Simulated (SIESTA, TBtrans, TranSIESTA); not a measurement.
## Transport through Ag(111) with the stacking steps -, first of a series

How does the conductance change along a series of junctions, the first being Ag(111) with the stacking steps -? The current runs along the third cell vector; the first and last atoms are layers of the leads.

Method: PBE, numerical atomic orbitals (DZP), PseudoDojo norm-conserving files converted to PSML; Green functions with half-infinite leads, in the first sound run; inputs show where later runs differ, in SIESTA 5.4.2, TranSIESTA 5.4.2 and TBtrans 5.4.2.

### Step 1. The structure

The cell holds 14 atoms: 14 Ag. Cell: a = 2.934 Å, b = 2.934 Å, c = 33.544 Å, α = 90.0°, β = 90.0°, γ = 60.0°. Regions: left electrode layer, 3 atoms (3 Ag); scattering region, 8 atoms (8 Ag); right electrode layer, 3 atoms (3 Ag). The structure's axis is c.

Coordinates:

```xyz
14
Lattice="2.9345 0.0000 0.0000 1.4672 2.5413 0.0000 0.0000 0.0000 33.5441" Properties=species:S:1:pos:R:3 pbc="T T T"
Ag    0.0000    0.0000    1.1980
Ag    1.4672    0.8471    3.5940
Ag    2.9345    1.6942    5.9900
Ag    0.0000    0.0000    8.3860
Ag    1.4672    0.8471   10.7820
Ag    2.9345    1.6942   13.1780
Ag    1.4672    0.8471   15.5740
Ag    2.9345    1.6942   17.9700
Ag    0.0000    0.0000   20.3660
Ag    1.4672    0.8471   22.7620
Ag    2.9345    1.6942   25.1580
Ag    0.0000    0.0000   27.5540
Ag    1.4672    0.8471   29.9500
Ag    2.9345    1.6942   32.3460
```

### Step 2. Bulk run of the lead

First the electrode alone: a periodic run of one principal layer, saved for the self-energies. Its Fermi level is the reference for all that follows.

File ELEC.fdf:

```
SystemLabel ELEC
NumberOfAtoms 3
NumberOfSpecies 1
%block ChemicalSpeciesLabel
  1 47 Ag
%endblock ChemicalSpeciesLabel
LatticeConstant 1.0 Ang
%block LatticeVectors
  2.934493 0.000000 0.000000
  1.467247 2.541346 0.000000
  0.000000 0.000000 7.188011
%endblock LatticeVectors
AtomicCoordinatesFormat Ang
%block AtomicCoordinatesAndAtomicSpecies
  0.000000 0.000000 1.198002 1
  1.467247 0.847115 3.594005 1
  2.934493 1.694230 5.990009 1
%endblock AtomicCoordinatesAndAtomicSpecies
XC.Functional GGA
XC.Authors PBE
PAO.BasisSize DZP
PAO.EnergyShift 0.01 Ry
PAO.SplitNorm 0.15
Mesh.Cutoff 300 Ry
ElectronicTemperature 300 K
Spin non-polarized
MaxSCFIterations 200
SCF.MustConverge true
SCF.DM.Tolerance 0.0001
SCF.H.Tolerance 0.001 eV
SCF.Mixer.Method Pulay
SCF.Mixer.Weight 0.05
SCF.Mixer.History 10
WriteMullikenPop 1
%block kgrid.MonkhorstPack
  10 0 0 0.0
  0 10 0 0.0
  0 0 14 0.0
%endblock kgrid.MonkhorstPack
Diag.ParallelOverK true
TS.HS.Save true
TS.DE.Save true
```

Run with:

```bash
$ OMP_NUM_THREADS=1 mpirun -n 4 siesta ELEC.fdf > s0.lead.out
```

What it wrote:

```text
[set-up: chosen lines alone; mixer, timer, moment and ruler lines and repeats of a warning are left out throughout]
                           *  WELCOME TO SIESTA  *
reinit: Reading from file ELEC.fdf
reinit: System Label: ELEC
Semicore shell(s) with  8 electrons included in the valence for Ag
%block PAO.Basis                 # Define Basis set
# WARNING: This information might be incomplete!
Ag                    5                    # Species label, number of l-shells
 n=4   0   1                         # n, l, Nzeta
   2.481
   1.000
 n=5   0   2                         # n, l, Nzeta
   6.899      5.057
   1.000      1.000
 n=4   1   1                         # n, l, Nzeta
   2.799
   1.000
 n=5   1   1                         # n, l, Nzeta
   6.899
   1.000
 n=4   2   2                         # n, l, Nzeta
   4.369      2.859
   1.000      1.000
%endblock PAO.Basis
siesta: System type = bulk
initatomlists: Number of atoms, orbitals, and projectors:      3    57    54
redata: Spin configuration                          = none
redata: Mesh Cutoff                                 =   300.0000 Ry
redata: Max. number of SCF Iter                     =      200
Total number of electrons:    57.000000
siesta: k-grid: Number of k-points = 760
Attempting to read DM from file... Failed...
InitMesh: MESH = 30 x 30 x 80 = 72000
InitMesh: Mesh cutoff (required, used) =   300.000   342.345 Ry
[...]
iscf     Eharris(eV)        E_KS(eV)     FreeEng(eV)     dDmax    Ef(eV) dHmax(eV)
   scf:    1   -12609.992095   -12638.371466   -12638.375308  1.349223 -0.303037 13.182233
   scf:    2   -12645.039118   -12641.787698   -12641.791225  0.179071 -0.604562 11.370322
   scf:    3   -12655.484517   -12651.381116   -12651.382944  0.856052 -1.965038  0.532763
   scf:    4   -12651.155062   -12651.314077   -12651.316139  0.082569 -2.120808  0.960460
   scf:    5   -12651.437263   -12651.393599   -12651.395409  0.107363 -2.164997  0.157018
   scf:    6   -12651.392949   -12651.394383   -12651.396178  0.011278 -2.122913  0.090804
   scf:    7   -12651.394932   -12651.394672   -12651.396470  0.001655 -2.125541  0.065088
   scf:    8   -12651.394975   -12651.394832   -12651.396634  0.001727 -2.126657  0.045880
   scf:    9   -12651.395044   -12651.394978   -12651.396785  0.002716 -2.131169  0.002835
mix: Pulay -- inversion failed, > SVD [rank/size] 3 / 8
   scf:   10   -12651.394978   -12651.394978   -12651.396786  0.000058 -2.131390  0.001565
   scf:   11   -12651.394978   -12651.394978   -12651.396786  0.000017 -2.131394  0.001403
   scf:   12   -12651.394978   -12651.394978   -12651.396786  0.000023 -2.131377  0.001294
   scf:   13   -12651.394978   -12651.394978   -12651.396786  0.000130 -2.131423  0.000028
   scf:   14   -12651.394978   -12651.394978   -12651.396786  0.000000 -2.131423  0.000027
SCF Convergence by DM+H criterion
max |DM_out - DM_in|         :     0.0000003098
max |H_out - H_in|      (eV) :     0.0000267198
SCF cycle converged after 14 iterations
[...]
siesta: E_KS(eV) =           -12651.3950
[...]
Max    0.001372    constrained
[...]
siesta: Final energy (eV):
siesta:  Band Struct. =   -1807.171453
siesta:       Kinetic =    4323.185322
siesta:       Hartree =    2980.725958
siesta:         Edftu =       0.000000
siesta:       Eso     =       0.000000
siesta:    Ext. field =       0.000000
siesta:         Exch. =   -1786.315010
siesta:         Corr. =    -103.403201
siesta:     Bulk bias =       0.000000
siesta:   Exch.-corr. =   -1889.718211
siesta:  Ion-electron =  -10510.199583
siesta:       Ion-ion =   -7555.388464
siesta:       Ekinion =       0.000000
siesta: D3 dispersion =       0.000000
siesta:         Total =  -12651.394978
siesta:         Fermi =      -2.131423
[...]
WARNING: BASIS_ENTHALPY and BASIS_HARRIS_ENTHALPY files are deprecated. They will be removed in future releases.
[...]
Mulliken Atomic Populations:
Atom #   charge [q] valence [e]  Species
     1     0.000044   18.999956  Ag
     2    -0.000089   19.000089  Ag
     3     0.000044   18.999956  Ag
--------------------
 Total     0.000000
[...]
Job completed
Job completed
```

Elapsed: 12 s, on 4 MPI ranks of Arm Neoverse V1, shared host; peak memory 0.65 GiB.

Numbers from this step:

```yaml
free_energy: -12651.3968 eV
fermi_energy: -2.131 eV
orbitals: 57
largest_coupling_past_the_next_principal_layer: 0 eV
```

SIESTA lists orbital radii in bohr. The longest on the lead's atoms, 6.90 bohr, is 3.65 Å, so two such orbitals overlap up to 7.30 Å; the nearest atoms of layers two apart are 9.73 Å apart. The projectors of the pseudopotentials let the Hamiltonian reach a little farther than the overlap.

A principal layer may touch only the next one. The stored Hamiltonian has no element past the next layer.

### Step 3. The junction at zero bias, 14 atoms, case reversed stacking steps 1

This step: PBE, numerical atomic orbitals (DZP), PseudoDojo norm-conserving files converted to PSML; open system by non-equilibrium Green functions (TranSIESTA 5.4.2).

Now the junction itself. A periodic cycle gives a start, then the density is found from Green functions with open boundaries, summed on a complex contour that starts below the deepest valence shell.

File DEV.fdf:

```
SystemLabel DEV
NumberOfAtoms 14
NumberOfSpecies 1
%block ChemicalSpeciesLabel
  1 47 Ag
%endblock ChemicalSpeciesLabel
LatticeConstant 1.0 Ang
%block LatticeVectors
  2.934493 0.000000 0.000000
  1.467247 2.541346 0.000000
  0.000000 0.000000 33.544051
%endblock LatticeVectors
AtomicCoordinatesFormat Ang
%block AtomicCoordinatesAndAtomicSpecies
  0.000000 0.000000 1.198002 1
  1.467247 0.847115 3.594005 1
  2.934493 1.694230 5.990009 1
  0.000000 0.000000 8.386013 1
  1.467247 0.847115 10.782016 1
  2.934493 1.694230 13.178020 1
  1.467247 0.847115 15.574024 1
  2.934493 1.694230 17.970027 1
  0.000000 0.000000 20.366031 1
  1.467247 0.847115 22.762034 1
  2.934493 1.694230 25.158038 1
  0.000000 0.000000 27.554042 1
  1.467247 0.847115 29.950045 1
  2.934493 1.694230 32.346049 1
%endblock AtomicCoordinatesAndAtomicSpecies
XC.Functional GGA
XC.Authors PBE
PAO.BasisSize DZP
PAO.EnergyShift 0.01 Ry
PAO.SplitNorm 0.15
Mesh.Cutoff 300 Ry
ElectronicTemperature 300 K
Spin non-polarized
MaxSCFIterations 200
SCF.MustConverge true
SCF.DM.Tolerance 0.002
SCF.H.Tolerance 0.03 eV
TS.SCF.DM.Tolerance 0.0001
TS.SCF.H.Tolerance 2.205e-04 Ry
SCF.Mixer.Method Pulay
SCF.Mixer.Weight 0.05
SCF.Mixer.History 10
WriteMullikenPop 1
%block kgrid.MonkhorstPack
  10 0 0 0.0
  0 10 0 0.0
  0 0 2 0.0
%endblock kgrid.MonkhorstPack
%block TS.Elecs
  Left
  Right
%endblock TS.Elecs
%block TS.Elec.Left
  HS ELEC.TSHS
  DM-init bulk
  chemical-potential Left
  semi-inf-direction -A3
  electrode-position 1
  bulk true
  Eta 0.0001 eV
  Out-of-core true
  tbt.Out-of-core false
%endblock TS.Elec.Left
%block TS.Elec.Right
  HS ELEC.TSHS
  DM-init bulk
  chemical-potential Right
  semi-inf-direction +A3
  electrode-position end -1
  bulk true
  Eta 0.0001 eV
  Out-of-core true
  tbt.Out-of-core false
%endblock TS.Elec.Right
%block TS.ChemPots
  Left
  Right
%endblock TS.ChemPots
%block TS.ChemPot.Left
  mu V/2
  contour.eq
    begin
      C-Left
      T-Left
    end
%endblock TS.ChemPot.Left
%block TS.Contour.C-Left
  part circle
  from -110.0 eV + V/2 to -10 kT + V/2
  points 40
  method g-legendre
%endblock TS.Contour.C-Left
%block TS.Contour.T-Left
  part tail
  from prev to inf
  points 10
  method g-fermi
%endblock TS.Contour.T-Left
%block TS.ChemPot.Right
  mu -V/2
  contour.eq
    begin
      C-Right
      T-Right
    end
%endblock TS.ChemPot.Right
%block TS.Contour.C-Right
  part circle
  from -110.0 eV - V/2 to -10 kT - V/2
  points 40
  method g-legendre
%endblock TS.Contour.C-Right
%block TS.Contour.T-Right
  part tail
  from prev to inf
  points 10
  method g-fermi
%endblock TS.Contour.T-Right
TS.Elecs.Neglect.Principal true
TS.Contours.Eq.Pole 2.5 eV
%block TS.Contours.nEq
  neq
%endblock TS.Contours.nEq
%block TS.Contour.nEq.neq
  part line
  from -|V|/2 - 5 kT to |V|/2 + 5 kT
  delta 0.02 eV
  method mid-rule
%endblock TS.Contour.nEq.neq
Diag.ParallelOverK true
SaveElectrostaticPotential true
DM.UseSaveDM true
SolutionMethod transiesta
TS.Voltage 0 eV
TS.SCF.dQ.Converge false
TS.Contours.nEq.Eta 0.005 eV
```

Run with:

```bash
$ OMP_NUM_THREADS=1 mpirun -n 4 siesta DEV.fdf > s0.scf0.out
```

What it wrote:

```text
[set-up: chosen lines alone; mixer, timer, moment and ruler lines and repeats of a warning are left out throughout]
                           *  WELCOME TO SIESTA  *
reinit: Reading from file DEV.fdf
reinit: System Label: DEV
Semicore shell(s) with  8 electrons included in the valence for Ag
# WARNING: This information might be incomplete!
siesta: System type = bulk
initatomlists: Number of atoms, orbitals, and projectors:     14   266   252
redata: Spin configuration                          = none
redata: Mesh Cutoff                                 =   300.0000 Ry
redata: Max. number of SCF Iter                     =      200
Total number of electrons:   266.000000
siesta: k-grid: Number of k-points = 116
Electrode: Left has very few k-points in the semi-infinite direction, at least 20 is recommended.
ts: Voltage                                         =    0.0000 Volts
ts: Electronic temperature                          =  300.000000 K
ts: Solution method                                 =    BTD
ts:           >> Electrodes <<
ts: >> Left
ts:   Semi-infinite direction for electrode         = negative wrt. E3
ts:   Chemical shift                                =    0.000000 eV
ts:   Electronic temperature                        =  300.000000 K
ts:   Bulk H, S in electrode region                 =    T
ts: >> Right
ts:   Semi-infinite direction for electrode         = positive wrt. E3
ts:   Chemical shift                                =    0.000000 eV
ts:   Electronic temperature                        =  300.000000 K
ts:   Bulk H, S in electrode region                 =    T
ts:            >> Residual contour <<
ts:    Number of poles                              =   16
ts:          >> Equilibrium contour <<
 Left principal cell is perfect!
 Right principal cell is perfect!
Attempting to read DM, EDM from TSDE file... Failed...
Attempting to read DM from file... Failed...
transiesta: Initialization run using siesta
InitMesh: MESH = 30 x 30 x 360 = 324000
InitMesh: Mesh cutoff (required, used) =   300.000   318.329 Ry
[...]
iscf     Eharris(eV)        E_KS(eV)     FreeEng(eV)     dDmax    Ef(eV) dHmax(eV)
   scf:    1   -58845.706797   -58978.746300   -58978.761664  1.411667 -0.311083 16.054457
   scf:    2   -58989.698462   -58988.763146   -58988.778212  0.187573 -0.572033 56.517971
   scf:    3   -58966.359539   -58978.552425   -58978.565869  0.019062 -0.441101 80.876045
   scf:    4   -59053.425651   -59028.607528   -59028.617535  0.525202 -1.913568 11.663829
   scf:    5   -59044.018226   -59039.390891   -59039.400149  0.374385 -3.003826  9.081327
   scf:    6   -59039.838623   -59039.645120   -59039.654121  0.014416 -3.047324  6.265034
   scf:    7   -59039.767421   -59039.808453   -59039.817197  0.010256 -3.068618  0.945292
   scf:    8   -59039.807461   -59039.807966   -59039.816709  0.000131 -3.069333  1.006558
   scf:    9   -59039.514515   -59039.697485   -59039.706141  0.014142 -3.170825  5.223869
   scf:   10   -59039.620085   -59039.783681   -59039.792429  0.025801 -3.140601  2.873732
   scf:   11   -59039.655215   -59039.781190   -59039.789820  0.021551 -3.216614  3.097212
   scf:   12   -59039.823491   -59039.816382   -59039.825061  0.003057 -3.222714  0.333548
   scf:   13   -59039.815797   -59039.816385   -59039.825044  0.002636 -3.233885  0.478457
   scf:   14   -59039.817414   -59039.817251   -59039.825919  0.001229 -3.236200  0.042079
   scf:   15   -59039.817372   -59039.817339   -59039.826014  0.001516 -3.236231  0.037011
   scf:   16   -59039.817347   -59039.817345   -59039.826021  0.000262 -3.235219  0.009355
SCF Convergence by DM+H criterion
max |DM_out - DM_in|         :     0.0002615572
max |H_out - H_in|      (eV) :     0.0093553062
SCF cycle converged after 16 iterations
[...]
*  WELCOME TO TRANSIESTA  *
[...]
transiesta: Initializing bulk DM in electrodes.
[...]
transiesta: Charge distribution, target =    266.00000
Total charge                  [Q]  :    265.99885
Device                        [D]  :    151.72511
Left                          [E1] :    56.72443
Left                 / device [C1] :     0.27460
Right                         [E2] :    56.72443
Right                / device [C2] :     0.27471
Other                         [O]  :      0.27557
Excess charge                [dQ]  : -1.15226E-03
ts-q:         D        E1        C1        E2        C2         dQ
ts-q:   151.757    56.724     0.262    56.724     0.264  0.777E-02
[...]
iscf     Eharris(eV)        E_KS(eV)     FreeEng(eV)     dDmax    Ef(eV) dHmax(eV)
ts-scf:    1   -67364.951505   -67365.380781   -67365.380781  0.006963 -3.235219  2.228780
ts-q:   151.556    56.724     0.238    56.724     0.249 -0.233E+00
ts-scf:    2   -67361.323534   -67364.160240   -67364.160240  0.013369 -3.235219  8.228027
ts-q:   151.726    56.724     0.302    56.724     0.291  0.437E-01
ts-scf:    3   -67369.050198   -67366.469799   -67366.469799  0.033365 -3.235219  2.270993
ts-q:   151.729    56.724     0.272    56.724     0.288  0.130E-01
ts-scf:    4   -67365.276961   -67365.920090   -67365.920090  0.015134 -3.235219  1.144004
ts-q:   151.728    56.724     0.275    56.724     0.273  0.697E-03
ts-scf:    5   -67365.514159   -67365.732540   -67365.732540  0.007462 -3.235219  0.155551
ts-q:   151.727    56.724     0.273    56.724     0.274 -0.707E-03
ts-scf:    6   -67365.729684   -67365.732042   -67365.732042  0.000861 -3.235219  0.048859
ts-q:   151.726    56.724     0.274    56.724     0.274 -0.883E-03
ts-scf:    7   -67365.751923   -67365.742091   -67365.742091  0.000229 -3.235219  0.013213
ts-q:   151.726    56.724     0.275    56.724     0.275  0.127E-03
ts-scf:    8   -67365.799121   -67365.770056   -67365.770056  0.000282 -3.235219  0.007494
ts-q:   151.726    56.724     0.274    56.724     0.274 -0.132E-02
ts-scf:    9   -67365.744394   -67365.758029   -67365.758029  0.000220 -3.235219  0.022243
ts-q:   151.727    56.724     0.275    56.724     0.275  0.112E-02
ts-scf:   10   -67365.817958   -67365.786673   -67365.786673  0.000426 -3.235219  0.025253
ts-q:   151.725    56.724     0.273    56.724     0.274 -0.429E-02
ts-scf:   11   -67365.653521   -67365.723167   -67365.723167  0.001055 -3.235219  0.078595
ts-q:   151.726    56.724     0.275    56.724     0.275 -0.302E-03
ts-scf:   12   -67365.830056   -67365.774444   -67365.774444  0.000920 -3.235219  0.033289
ts-q:   151.726    56.724     0.274    56.724     0.275 -0.302E-03
ts-scf:   13   -67365.763919   -67365.769185   -67365.769185  0.000135 -3.235219  0.001579
ts-q:   151.726    56.724     0.275    56.724     0.275 -0.268E-03
ts-scf:   14   -67365.769867   -67365.769507   -67365.769507  0.000011 -3.235219  0.000853
SCF Convergence by DM+H criterion
max |DM_out - DM_in|         :     0.0000107171
max |H_out - H_in|      (eV) :     0.0008532100
     Q(TS) - Q(dev)          :    -0.0002678946
SCF cycle converged after 14 iterations
[...]
siesta: E_KS(eV) =           -59039.7967
[...]
Max    0.078943    constrained
[...]
Max    0.046671    constrained
[...]
transiesta: Charge distribution, target =    266.00000
Total charge                  [Q]  :    265.99973
Device                        [D]  :    151.72610
Left                          [E1] :    56.72443
Left                 / device [C1] :     0.27451
Right                         [E2] :    56.72443
Right                / device [C2] :     0.27468
Other                         [O]  :      0.27557
Excess charge                [dQ]  : -2.67895E-04
[...]
siesta: Final energy (eV):
siesta:  Band Struct. =   -8724.211924
siesta:       Kinetic =   20175.323433
siesta:       Hartree =   13619.503403
siesta:         Edftu =       0.000000
siesta:       Eso     =       0.000000
siesta:    Ext. field =       0.000000
siesta:         Exch. =   -8336.236160
siesta:         Corr. =    -482.546777
siesta:     Bulk bias =       0.000000
siesta:   Exch.-corr. =   -8818.782937
siesta:  Ion-electron =  -48757.588167
siesta:       Ion-ion =  -35258.252473
siesta:       Ekinion =       0.000000
siesta: D3 dispersion =       0.000000
siesta:         Total =  -59039.796741
ts:         E-dN  =       0.000000
ts:     Band Stru =   -4981.076601
ts:       Kinetic =   11531.725725
ts:      Ion-elec =  -48439.963225
ts:         Total =  -67365.769507
siesta:         Fermi =      -3.235219
siesta: Atomic forces (eV/Ang):
siesta:      1   -0.000000   -0.000000   -0.000433
siesta:      2   -0.000000    0.000000   -0.000134
siesta:      3   -0.000002   -0.000000    0.074788
siesta:      4    0.000000   -0.000000    0.046671
siesta:      5   -0.000001   -0.000001    0.015703
siesta:      6   -0.000015   -0.000008    0.017095
siesta:      7    0.000016    0.000009   -0.015503
siesta:      8    0.000001    0.000002   -0.014325
siesta:      9   -0.000000   -0.000001   -0.004421
siesta:     10   -0.000001   -0.000000   -0.002020
siesta:     11    0.000002    0.000002   -0.037586
siesta:     12    0.000003    0.000001   -0.078943
siesta:     13   -0.000001    0.000000   -0.000972
siesta:     14    0.000001    0.000001    0.000390
siesta: ----------------------------------------
siesta:    Tot    0.000001    0.000005    0.000309
[...]
WARNING: BASIS_ENTHALPY and BASIS_HARRIS_ENTHALPY files are deprecated. They will be removed in future releases.
[...]
Mulliken Atomic Populations:
Atom #   charge [q] valence [e]  Species
     1     0.000044   18.999956  Ag
     2    -0.000109   19.000109  Ag
     3     0.000592   18.999408  Ag
     4    -0.002736   19.002736  Ag
     5     0.006590   18.993410  Ag
     6    -0.004380   19.004380  Ag
     7    -0.004080   19.004080  Ag
     8     0.006701   18.993299  Ag
     9    -0.002447   19.002447  Ag
    10    -0.000074   19.000074  Ag
    11    -0.000277   19.000277  Ag
    12     0.000496   18.999504  Ag
    13    -0.000098   19.000098  Ag
    14     0.000044   18.999956  Ag
--------------------
 Total     0.000268
[...]
Job completed
Job completed
```

It took 2 min on 4 MPI ranks; peak memory 0.86 GiB.

This step gave:

| Quantity | Value |
| --- | --- |
| orbitals | 266 |
| excess charge of the open region | -2.68e-4 e |

The open region is not held to a fixed charge; it ends 2.7e-4 electron under neutrality, which is small.

(Continued in part 2 of 4.)

[Logs are printed without paths, hosts, clocks, repeated set-up lines and the standing remarks that a program may print on its own settings, such as how far it seeks lower states.]

[Hosts, paths, dates, database ids (printed as entryN), source tags and the programs' standing remarks are cut or masked in the printed files.]

[The hand estimate by Mott's formula is printed only where it lies within 25 % of the full integral.]
